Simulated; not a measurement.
# Ti2NO2 MXene bilayer (AA) in a perpendicular field, part 2 of 4

Aim: how the Ti2NO2 MXene bilayer (AA) screens a field along its normal, and what the field does to its bands. A positive field points along +c.

Plane-wave DFT, PBE-D3(BJ), built-in PAW (the session's first sound run).

So far. Step 2 (Relaxation): The lattice constant a goes from 3.029 to 2.980 Å.

**3. Single point, field 0, start network**

A sawtooth potential applies the field, turning back in the middle of the vacuum. With the dipole correction the typed value is the field outside the slab. The induced dipole is small, so the SCF threshold is tight.

The cell differs from the one that the last finished run ended in (c 55.632 → 29.214 Å).

File input.yaml:

```yaml
crystal:
  lattice:
    - [2.9800895706, 0.0, 0.0]
    - [-1.4900447853, 2.5808332737, 0.0]
    - [0.0, 0.0, 29.2142296506]
  atoms:
    - { symbol: O, position: [0.3333333333, 0.6666666667, 0.3080690509] }
    - { symbol: Ti, position: [0.6666666667, 0.3333333333, 0.3405415552] }
    - { symbol: "N", position: [0.0, 0.0, 0.3836686376] }
    - { symbol: Ti, position: [0.3333333333, 0.6666666667, 0.4268576928] }
    - { symbol: O, position: [0.6666666667, 0.3333333333, 0.4589620473] }
    - { symbol: O, position: [0.3333333333, 0.6666666667, 0.5410379527] }
    - { symbol: Ti, position: [0.6666666667, 0.3333333333, 0.5731423072] }
    - { symbol: "N", position: [0.0, 0.0, 0.6163313624] }
    - { symbol: Ti, position: [0.3333333333, 0.6666666667, 0.6594584448] }
    - { symbol: O, position: [0.6666666667, 0.3333333333, 0.6919309491] }
kpoints:
  mp_grid: { grid: [18, 18, 1] }
  band_path:
    path: [[0, 0, 0], [0.5, 0, 0], [0.33333333, 0.33333333, 0], [0, 0, 0]]
    npoints: 16
hamiltonian:
  xc: pbe
  dispersion: d3bj
scf:
  occupations: { method: fermi_dirac, width: 0.05 }
  convergence: { dr2_threshold: 1.0e-10 }
efield:
  axis: 3
  dipole_correction: true
  ramp_position: 0.97
  ramp_width: 0.06
  amplitude: 0
output:
  dos: { projected: true, e_range: [-6, 5] }
  bader: true
  write_potential: true
  write_density: true
  volumetric_format: npy
  elf: true
```

On the command line:

```sh
> dft run input.yaml --threads 4 --pin off --max-ram 12288MiB --backend cpu --events-out ev --progress --plain --runs-dir out
```

Numbers of over 12 decimals in the logs are rounded to 6 here.

The log of the run:

```text
[...]
Crystal: 10 atoms, lattice volume = 224.690 Å³
Basis set: ecut = 420 eV, 4285 PW (Γ)
Bands: 51, of which v1, the nominal top of the filled ones, is band 41 counted from 1 (40 counted from 0)
Symmetry: 6 space group operations
k-points: 37 of 324 (time reversal used)
[...]
SCF iter   1: F=—  HF=-13053.251234 eV  |F-HF|=—  |Δ(HF+E_count)|=         —  Δρ=5.73e-3  dr2=2.15e-1  ethr=1.77e-3  p=-0.000 e·Å  D=-5.66e-14 V/Å  ΔV_dip=0.00 eV  dr2_dipole=6.83e-9  V_vac-E_F(+/−)=5.36/5.36 eV  ⟨swp⟩=6.4  Hψ=8259  notcnv=0
efield: sawtooth ramp at fractional position 0.9700 (set: `efield.ramp_position`, or a place that a band, a saddle search or an elastic batch's reference lends), width 0.0600; the density the first Hamiltonian is built on has a dipole p = -0.000 e·Å; the dipole correction subtracts the counter field D = -5.66e-14 V/Å, which shifts the + side's vacuum level by +0.00 eV against the − side's; the planar-averaged density in the ramp window peaks in size at 7.7e-7 e/Å³
[...]
SCF iter   2: F=—  HF=-13053.224736 eV  |F-HF|=—  |Δ(HF+E_count)|=   2.65e-2  Δρ=3.73e-3  dr2=3.40e-2  ethr=2.63e-4  p=0.000 e·Å  D=3.59e-5 V/Å  ΔV_dip=-0.00 eV  dr2_dipole=1.01e-8  V_vac-E_F(+/−)=5.72/5.72 eV  ⟨swp⟩=3.0  Hψ=3519  notcnv=0  defer=16
[...]
SCF iter  11: F=-13053.221066 eV  HF=-13053.221066 eV  |F-HF|=4.55e-11  |Δ(HF+E_count)|=  4.38e-10  Δρ=5.84e-8  dr2=9.62e-12  ethr=1.00e-12  p=-0.000 e·Å  D=-8.62e-9 V/Å  ΔV_dip=0.00 eV  dr2_dipole=1.56e-14  V_vac-E_F(+/−)=5.76/5.76 eV  ⟨swp⟩=7.4  Hψ=5613  notcnv=0
SCF 1 converged in 11 iterations: F = -13053.221066 eV  dr2 = 9.62e-12
[...]
NSCF: frozen V_eff on 49 k-points
efield: sawtooth ramp at fractional position 0.9700 (kept from the solve that this one continues, or follows in the run), width 0.0600; the density the first Hamiltonian is built on has a dipole p = -0.000 e·Å; the dipole correction subtracts the counter field D = -8.62e-9 V/Å, which shifts the + side's vacuum level by +0.00 eV against the − side's; the planar-averaged density in the ramp window peaks in size at 3.3e-6 e/Å³
[...]
SCF converged after 11 iterations
Free energy (F): -13053.221066 eV
[...]
Internal energy: -13053.164421 eV  (E = F + TS)
E sigma→0 (E₀):  -13053.192743 eV
Entropy (-TS):   -0.056645 eV (-5.664 meV/atom)
Fermi energy:    2.776483 eV
Dipole field:    D = 0.000000 V/Å  (p = 0.000000 e·Å, saw-weighted, corrected)
Work function:   Φ+ = 5.7620 eV   Φ− = 5.7620 eV
Levels:          The Fermi level and band energies are counted from a zero that moves with the ramp; work functions are not
[...]
--- Band table (eV; the first three rows and the last of 37) ---
  k-point 0: bands = [... 37 lower, 0.4750, 0.4992, 0.4992, 2.7952, 2.7952, 2.8053, 2.8053, 3.5519, ... 6 higher]
  k-point 1: bands = [... 37 lower, 0.3491, 0.3569, 0.3838, 2.8595, 2.8736, 2.9182, 2.9326, 3.4303, ... 6 higher]
  k-point 2: bands = [... 37 lower, 0.1073, 0.1114, 0.3985, 2.8403, 2.8862, 3.1936, 3.2137, 3.4353, ... 6 higher]
  k-point 36: bands = [... 37 lower, -1.1179, -0.8912, -0.8912, 3.3513, 3.3572, 3.7453, 3.7453, 3.8029, ... 6 higher]
--- Bader charges: 10 sites ---
  site symbol  charge [e]  shift [e]
     0      O     -1.1362     0.0020
     1     Ti      1.9930     0.0020
     2      N     -1.7106     0.0000
     3     Ti      1.9929     0.0020
     4      O     -1.1391     0.0020
     5      O     -1.1391     0.0020
     6     Ti      1.9929     0.0020
     7      N     -1.7106     0.0000
     8     Ti      1.9930     0.0020
     9      O     -1.1362     0.0020
  estimated error of the sums over rays = 6.6e-4 e
```

Wall time 31 s (4 threads of Intel Xeon Platinum 8488C (Sapphire Rapids), shared host); peak memory 0.89 GiB.

Reading the cycles: dr2 is the Hartree energy of the density residual (eV), the measure of convergence; HF is the Harris–Foulkes estimate of the energy, which meets the free energy F at convergence.

Numbers from this step:

```yaml
energy_at_zero_smearing: -13053.1927 eV
work_function_upper_face: 5.762 eV
dipole_along_the_normal: 1.86e-7 e·Å
```

Running mean over a fixed 2.8 Å (it still follows the layers) of the planar mean; the ramp of the sawtooth is left out. Table of electron's electrostatic potential energy less the Fermi level by z:

| z (Å) | electron's electrostatic potential energy less the Fermi level (eV) |
| --- | --- |
| 4 | 5.76 |
| 5 | 5.76 |
| 6 | 5.75 |
| 7 | 5.47 |
| 8 | 1.11 |
| 9 | -5.59 |
| 10 | -10.2 |
| 11 | -10.6 |
| 12 | -10.7 |
| 13 | -7.79 |
| 14 | -2.44 |
| 15 | -1.70 |
| 16 | -6.77 |
| 17 | -10.6 |
| 18 | -10.6 |
| 19 | -10.6 |
| 20 | -6.76 |
| 21 | -0.326 |
| 22 | 5.04 |
| 23 | 5.75 |
| 24 | 5.76 |
| 25 | 5.76 |
| 26 | 5.76 |

The density of states has structure finer than the step of the table below, so its rows give means over 0.2 eV, whole bins alone (the curve runs from -6 to 1.66 eV). Peaks (eV: height): -5.94: 20.1, -5.34: 22.2, -5.26: 26.5, -4.73: 19.7, -4.46: 17.0, -3.82: 17.5, 1.00: 18.6.

The density of states by energy, zero at the Fermi level; means over each step:

| energy (eV) | density of states (states/eV a cell) |
| --- | --- |
| -5.8 | 12.0 |
| -5.6 | 9.58 |
| -5.4 | 11.9 |
| -5.2 | 13.9 |
| -5.0 | 9.68 |
| -4.8 | 9.26 |
| -4.6 | 8.40 |
| -4.4 | 8.42 |
| -4.2 | 7.82 |
| -4.0 | 6.70 |
| -3.8 | 9.45 |
| -3.6 | 9.88 |
| -3.4 | 8.69 |
| -3.2 | 4.55 |
| -3.0 | 2.69 |
| -2.8 | 2.18 |
| -2.6 | 2.98 |
| -2.4 | 1.42 |
| -2.2 | 0.0106 |
| -2.0 | 0 |
| -1.8 | 0 |
| -1.6 | 0 |
| -1.4 | 0 |
| -1.2 | 0 |
| -1.0 | 0 |
| -0.8 | 0 |
| -0.6 | 0.152 |
| -0.4 | 1.74 |
| -0.2 | 4.47 |
| 0.0 | 7.84 |
| 0.2 | 4.50 |
| 0.4 | 2.66 |
| 0.6 | 2.60 |
| 0.8 | 3.63 |
| 1.0 | 13.9 |
| 1.2 | 14.0 |
| 1.4 | 10.5 |

Projected DOS per atom over height of the atomic layer and energy from the Fermi level. Layers: O Ti N Ti O O Ti N Ti O from below.

Ten even steps from '0' (0.00 states/eV) to '9' (3.25 states/eV), each cell a mean:
```
0606006060
0909009090
0202002020
0101001010
0404004040
0101001010
0000000000
0000000000
0000000000
0000000000
0000000000
0000000000
1010000101
1010110101
3040330403
3031441303
4120330214
6100330016
4101551014
4233443324
3232332323
5232332325
```
Columns: height of the atomic layer (Å) from 9 to 20.2 (not evenly spaced); rows upwards: energy from the Fermi level (eV) from -5.96 to 1.6.

The electronic bands at the labelled points (eV, zero at the Fermi level):

| point | band 37 | band 38 | band 39 | band 40 | band 41 | band 42 | band 43 | band 44 |
| --- | --- | --- | --- | --- | --- | --- | --- | --- |
| Γ | -2.30 | -2.30 | -2.28 | -2.28 | 0.02 | 0.02 | 0.03 | 0.03 |
| halfway | -3.38 | -3.34 | -2.91 | -2.84 | -0.24 | -0.11 | 0.88 | 0.90 |
| M | -3.50 | -3.45 | -3.38 | -3.32 | -0.54 | -0.31 | 0.96 | 1.13 |
| halfway | -3.94 | -3.82 | -3.49 | -3.31 | 0.03 | 0.19 | 1.02 | 1.11 |
| K | -3.89 | -3.89 | -3.67 | -3.67 | 0.57 | 0.58 | 0.97 | 0.97 |
| halfway | -3.95 | -3.66 | -3.05 | -2.93 | 0.03 | 0.09 | 0.85 | 0.91 |
| Γ | -2.30 | -2.30 | -2.28 | -2.28 | 0.02 | 0.02 | 0.03 | 0.03 |

ELF in the ca plane at fractional y = 0.333, with atoms of Ti and O within 0.2 Å of it. It is the smooth field of the valence electrons, not physical close to the nuclei.

Values, 5 rows by 16 columns, each cell a mean:
```
0.45 0.28 0.19 0.46 0.76 0.14 0.17 0.48 0.25 0.17 0.56 0.75 0.23 0.01 0.00 0.00
0.34 0.34 0.12 0.62 0.65 0.26 0.21 0.32 0.28 0.15 0.63 0.71 0.35 0.01 0.00 0.00
0.45 0.28 0.19 0.46 0.76 0.14 0.17 0.48 0.25 0.17 0.56 0.75 0.23 0.01 0.00 0.00
0.23 0.45 0.35 0.14 0.21 0.12 0.57 0.18 0.53 0.27 0.15 0.22 0.03 0.00 0.00 0.00
0.23 0.45 0.35 0.14 0.21 0.12 0.57 0.18 0.53 0.27 0.15 0.21 0.03 0.00 0.00 0.00
```
Columns run along c (16.0 Å, from fractional 0.32 to 0.87 of the cell), rows up along a (3.0 Å). Atoms in or near the plane, at fractional coordinates: Ti at (0.34, 0.67), O at (0.46, 0.67), Ti at (0.57, 0.67), O at (0.69, 0.67).

Electrostatic potential energy in the ca plane at fractional y = 0.333, with atoms of Ti and O within 0.2 Å of it. With pseudopotentials it is smooth inside the atoms' cores, unlike the true potential.

Ten even steps from '0' (-37 eV) to '9' (9 eV), each cell a mean:
```
99999999999999999999874224788877757999987422
99999999999999999999851001588887102799984100
99999999999999999999840001588886000699973000
99999999999999999999861002688887203899985100
99999999999999999999875335788777768999987533
99999999999999999999987778887655789999998777
99999999999999999999988888887644689999998888
99999999999999999999987777888766789999998777
```
Columns run along c (16.0 Å, from fractional 0.05 to 0.60 of the cell; values clipped at the 3rd and 97th percentile), rows up along a (3.0 Å). Atoms in or near the plane, at fractional coordinates: Ti at (0.34, 0.67), O at (0.46, 0.67), Ti at (0.57, 0.67).

Valence density in the ca plane at fractional y = 0.333, with atoms of Ti and O within 0.2 Å of it. It is the smooth field of the valence electrons, not physical close to the nuclei.

Ten steps, logarithmic in the rise over the least value, from '0' (0.00 × 1e0 e/Å³) to '9' (9.66 × 1e0 e/Å³), each cell a mean:
```
00000000000000001234664322224554210123565332
00000000000000000137997322235787410125898522
00000000000000000148998421235898420126999621
00000000000000000137886322235786410125898522
00000000000000001234554332223454211123565333
00000000000000001333323343333321101233322333
00000000000000002343223344343211001234322344
00000000000000001233333333333322101233333333
```
Columns run along c (16.0 Å, from fractional 0.09 to 0.64 of the cell), rows up along a (3.0 Å). Atoms in or near the plane, at fractional coordinates: Ti at (0.34, 0.67), O at (0.46, 0.67), Ti at (0.57, 0.67).

The work function of the upper face is 5.76 eV.

**4. Single point, field 0.1 V/Å**

input.yaml, as its differences from that of step 3:

```diff
@@ -30,8 +30,6 @@
   dipole_correction: true
-  ramp_position: 0.97
-  ramp_width: 0.06
-  amplitude: 0
+  ramp_position: 0.9439
+  ramp_width: 0.1123
+  amplitude: 0.1
 output:
-  dos: { projected: true, e_range: [-6, 5] }
-  bader: true
   write_potential: true
@@ -39,2 +37 @@
   volumetric_format: npy
-  elf: true
```

The log of the run:

```text
[...]
Crystal: 10 atoms, lattice volume = 224.690 Å³
Basis set: ecut = 420 eV, 4285 PW (Γ)
Bands: 51, of which v1, the nominal top of the filled ones, is band 41 counted from 1 (40 counted from 0)
Symmetry: 6 space group operations
k-points: 37 of 324 (time reversal used)
[...]
k-point 0: bands = [... 37 lower, 0.4746, 0.4991, 0.4991, 2.7949, 2.7949, 2.8051, 2.8051, 3.5516, ... 6 higher]
  k-point 1: bands = [... 37 lower, 0.3490, 0.3566, 0.3837, 2.8593, 2.8734, 2.9180, 2.9323, 3.4300, ... 6 higher]
  k-point 2: bands = [... 37 lower, 0.1070, 0.1113, 0.3984, 2.8401, 2.8860, 3.1933, 3.2135, 3.4351, ... 6 higher]
  k-point 36: bands = [... 37 lower, -1.1095, -0.8934, -0.8893, 3.3510, 3.3570, 3.7437, 3.7465, 3.8011, ... 6 higher]
[key lines of the parts left out:]
SCF converged after 13 iterations
Free energy (F): -13053.223676 eV
Fermi energy:    2.776244 eV
Dipole field:    D = 0.042042 V/Å  (p = 0.052204 e·Å, saw-weighted, corrected)
```

Wall time 17 s (4 threads); peak memory 0.85 GiB.

The dipole is 0.0522 e·Å.

**5. Atoms held, field -0.1 V/Å**

input.yaml, as its differences from that of step 4:

```diff
@@ -32,3 +32,3 @@
   ramp_width: 0.1123
-  amplitude: 0.1
+  amplitude: -0.1
 output:
```

The log of the run:

```text
[...]
Crystal: 10 atoms, lattice volume = 224.690 Å³
Basis set: ecut = 420 eV, 4285 PW (Γ)
Bands: 51, of which v1, the nominal top of the filled ones, is band 41 counted from 1 (40 counted from 0)
Symmetry: 6 space group operations
k-points: 37 of 324 (time reversal used)
[...]
k-point 0: bands = [... 37 lower, 0.4748, 0.4993, 0.4993, 2.7951, 2.7951, 2.8053, 2.8053, 3.5518, ... 6 higher]
  k-point 1: bands = [... 37 lower, 0.3491, 0.3567, 0.3838, 2.8594, 2.8735, 2.9182, 2.9325, 3.4301, ... 6 higher]
  k-point 2: bands = [... 37 lower, 0.1072, 0.1115, 0.3985, 2.8402, 2.8862, 3.1935, 3.2137, 3.4353, ... 6 higher]
  k-point 36: bands = [... 37 lower, -1.1093, -0.8932, -0.8891, 3.3512, 3.3572, 3.7438, 3.7467, 3.8013, ... 6 higher]
[key lines of the parts left out:]
SCF converged after 13 iterations
Free energy (F): -13053.223676 eV
Fermi energy:    2.776414 eV
Dipole field:    D = -0.042041 V/Å  (p = -0.052203 e·Å, saw-weighted, corrected)
```

Wall time 16 s (4 threads); peak memory 0.86 GiB.

The dipole is -0.0522 e·Å.

**6. Single point, field 0.2 V/Å**

input.yaml, as its differences from that of step 5:

```diff
@@ -32,3 +32,3 @@
   ramp_width: 0.1123
-  amplitude: -0.1
+  amplitude: 0.2
 output:
```

The log of the run:

```text
[...]
Crystal: 10 atoms, lattice volume = 224.690 Å³
Basis set: ecut = 420 eV, 4285 PW (Γ)
Bands: 51, of which v1, the nominal top of the filled ones, is band 41 counted from 1 (40 counted from 0)
Symmetry: 6 space group operations
k-points: 37 of 324 (time reversal used)
[...]
k-point 0: bands = [... 37 lower, 0.4736, 0.4989, 0.4989, 2.7944, 2.7944, 2.8045, 2.8045, 3.5507, ... 6 higher]
  k-point 1: bands = [... 37 lower, 0.3486, 0.3556, 0.3835, 2.8587, 2.8728, 2.9174, 2.9318, 3.4290, ... 6 higher]
  k-point 2: bands = [... 37 lower, 0.1063, 0.1110, 0.3980, 2.8395, 2.8855, 3.1928, 3.2130, 3.4345, ... 6 higher]
  k-point 36: bands = [... 37 lower, -1.1016, -0.8957, -0.8873, 3.3504, 3.3565, 3.7416, 3.7473, 3.7991, ... 6 higher]
[key lines of the parts left out:]
SCF converged after 13 iterations
Free energy (F): -13053.231506 eV
Fermi energy:    2.775691 eV
Dipole field:    D = 0.084085 V/Å  (p = 0.104410 e·Å, saw-weighted, corrected)
```

Run time: 16 s. Hardware: 4 threads; peak memory 0.86 GiB; 64 s of CPU time.

The dipole is 0.104 e·Å.

**7. Single point, field -0.2 V/Å**

input.yaml, as its differences from that of step 6:

```diff
@@ -32,3 +32,3 @@
   ramp_width: 0.1123
-  amplitude: 0.2
+  amplitude: -0.2
 output:
```

The log of the run:

```text
[...]
Crystal: 10 atoms, lattice volume = 224.690 Å³
Basis set: ecut = 420 eV, 4285 PW (Γ)
Bands: 51, of which v1, the nominal top of the filled ones, is band 41 counted from 1 (40 counted from 0)
Symmetry: 6 space group operations
k-points: 37 of 324 (time reversal used)
[...]
k-point 0: bands = [... 37 lower, 0.4740, 0.4993, 0.4993, 2.7947, 2.7947, 2.8049, 2.8049, 3.5510, ... 6 higher]
  k-point 1: bands = [... 37 lower, 0.3489, 0.3560, 0.3838, 2.8590, 2.8732, 2.9178, 2.9321, 3.4294, ... 6 higher]
  k-point 2: bands = [... 37 lower, 0.1066, 0.1114, 0.3984, 2.8398, 2.8858, 3.1931, 3.2133, 3.4348, ... 6 higher]
  k-point 36: bands = [... 37 lower, -1.1013, -0.8953, -0.8870, 3.3508, 3.3568, 3.7420, 3.7477, 3.7994, ... 6 higher]
[key lines of the parts left out:]
SCF converged after 13 iterations
Free energy (F): -13053.231506 eV
Fermi energy:    2.776030 eV
Dipole field:    D = -0.084084 V/Å  (p = -0.104408 e·Å, saw-weighted, corrected)
```

Wall time 16 s (4 threads); peak memory 0.87 GiB.

The dipole is -0.104 e·Å.

**8. Single point, field 0.35 V/Å**

input.yaml, as its differences from that of step 7:

```diff
@@ -30,6 +30,8 @@
   dipole_correction: true
-  ramp_position: 0.9439
-  ramp_width: 0.1123
-  amplitude: -0.2
+  ramp_position: 0.9238
+  ramp_width: 0.1524
+  amplitude: 0.35
 output:
+  dos: { projected: true, e_range: [-6, 5] }
+  bader: true
   write_potential: true
@@ -37 +39,2 @@
   volumetric_format: npy
+  elf: true
```

The log of the run:

```text
[...]
Crystal: 10 atoms, lattice volume = 224.690 Å³
Basis set: ecut = 420 eV, 4285 PW (Γ)
Bands: 51, of which v1, the nominal top of the filled ones, is band 41 counted from 1 (40 counted from 0)
Symmetry: 6 space group operations
k-points: 37 of 324 (time reversal used)
[...]
--- Bader charges: 10 sites ---
  site symbol  charge [e]  shift [e]
     0      O     -1.1471     0.0020
     1     Ti      1.9895     0.0020
     2      N     -1.7110     0.0000
     3     Ti      1.9929     0.0020
     4      O     -1.1393     0.0020
     5      O     -1.1390     0.0020
     6     Ti      1.9930     0.0020
     7      N     -1.7102     0.0000
     8     Ti      1.9964     0.0020
     9      O     -1.1252     0.0020
  estimated error of the sums over rays = 6.5e-4 e
[key lines of the parts left out:]
SCF converged after 13 iterations
Free energy (F): -13053.253041 eV
Fermi energy:    2.774572 eV
Dipole field:    D = 0.147155 V/Å  (p = 0.182725 e·Å, saw-weighted, corrected)
```

Run time: 33 s. Hardware: 4 threads; peak memory 0.9 GiB; 2.2 min of CPU time.

The dipole is 0.183 e·Å.

(Continued in part 3 of 4.)

[Logs are printed without paths, hosts, clocks, repeated set-up lines and the standing remarks that a program may print on its own settings, such as how far it seeks lower states.]

[Hosts, paths, dates, database ids (printed as entryN), source tags and the programs' standing remarks are cut or masked in the printed files.]

[Maps of the electrostatic potential energy from the program leave out the sawtooth potential of an applied field or a dipole correction, so their vacuum need not be flat; planar profiles and work functions include it.]
